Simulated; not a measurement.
MoS2/WS2 (heterobilayer), computed twice by G0W0.

The cell holds 6 atoms: 1 Mo, 4 S and 1 W. Its edges and angles: a = 3.119 Å, b = 3.119 Å, c = 41.100 Å, α = 90.0°, β = 90.0°, γ = 120.0°. Regions: layer 1 (MoS2), 3 atoms (1 Mo and 2 S); layer 2 (WS2), 3 atoms (1 W and 2 S). Vacuum lies along c.

```xyz
6
Lattice="3.1189 0.0000 0.0000 -1.5595 2.7011 0.0000 0.0000 0.0000 41.1000" Properties=species:S:1:pos:R:3
Mo    0.0000    1.8007   17.6289
S     1.5595    0.9004   19.1872
S     1.5595    0.9004   16.0657
W     1.5595    0.9004   23.4613
S     0.0000    0.0000   25.0343
S     0.0000    0.0000   21.8895
```

The structure was relaxed with PBEsol-D3(BJ). The runs that relaxed it are not among those shown. Spin-orbit coupling is left out unless a run names it. PAW set soft_2, made with PBE.

The first (start PBEsol, 9×9×1 mesh, 671 empty bands, screening to 90 eV; 1 × NVIDIA H100 80GB HBM3 (shared by 6 runs) with 3 threads of AMD EPYC 7R13 (Zen 3), shared host) gave, on its mesh: starting gap 1.18 eV, G0W0 gap 1.80 eV, mean of 1 + 4πα/V (set by the cell height) 3.74, 80 s.

Question: The second changes empty bands from 671 to 277 and screening cutoff (eV) from 90.0 to 50. What does it give?

It gave: starting gap 1.18 eV, G0W0 gap 1.74 eV, mean of 1 + 4πα/V (set by the cell height) 3.79, 32 s. The G0W0 gap moves by −0.06 eV, +0.00 eV from the start and −0.06 eV from the correction. Σc changes by +0.33 eV at the valence top and +0.27 eV at the conduction bottom, and Σx − Vxc between them by +0.00 eV.

Limits: not at the basis limit; coarse mesh for a sheet; no spin-orbit coupling.

[Paths, hosts, dates, memory and timing lines, banners, echoed tables and standing remarks are left out of the program output.]

[Logs are printed without paths, hosts, clocks, repeated set-up lines and the standing remarks that a program may print on its own settings, such as how far it seeks lower states.]

[Runs of the session that timed out or met a known fault of the program may be left out.]

[Cells called generated may have been cut or substituted from an entry of the Crystallography Open Database or the Materials Project.]

[Hosts, paths, dates, database ids (printed as entryN), source tags and the programs' standing remarks are cut or masked in the printed files.]
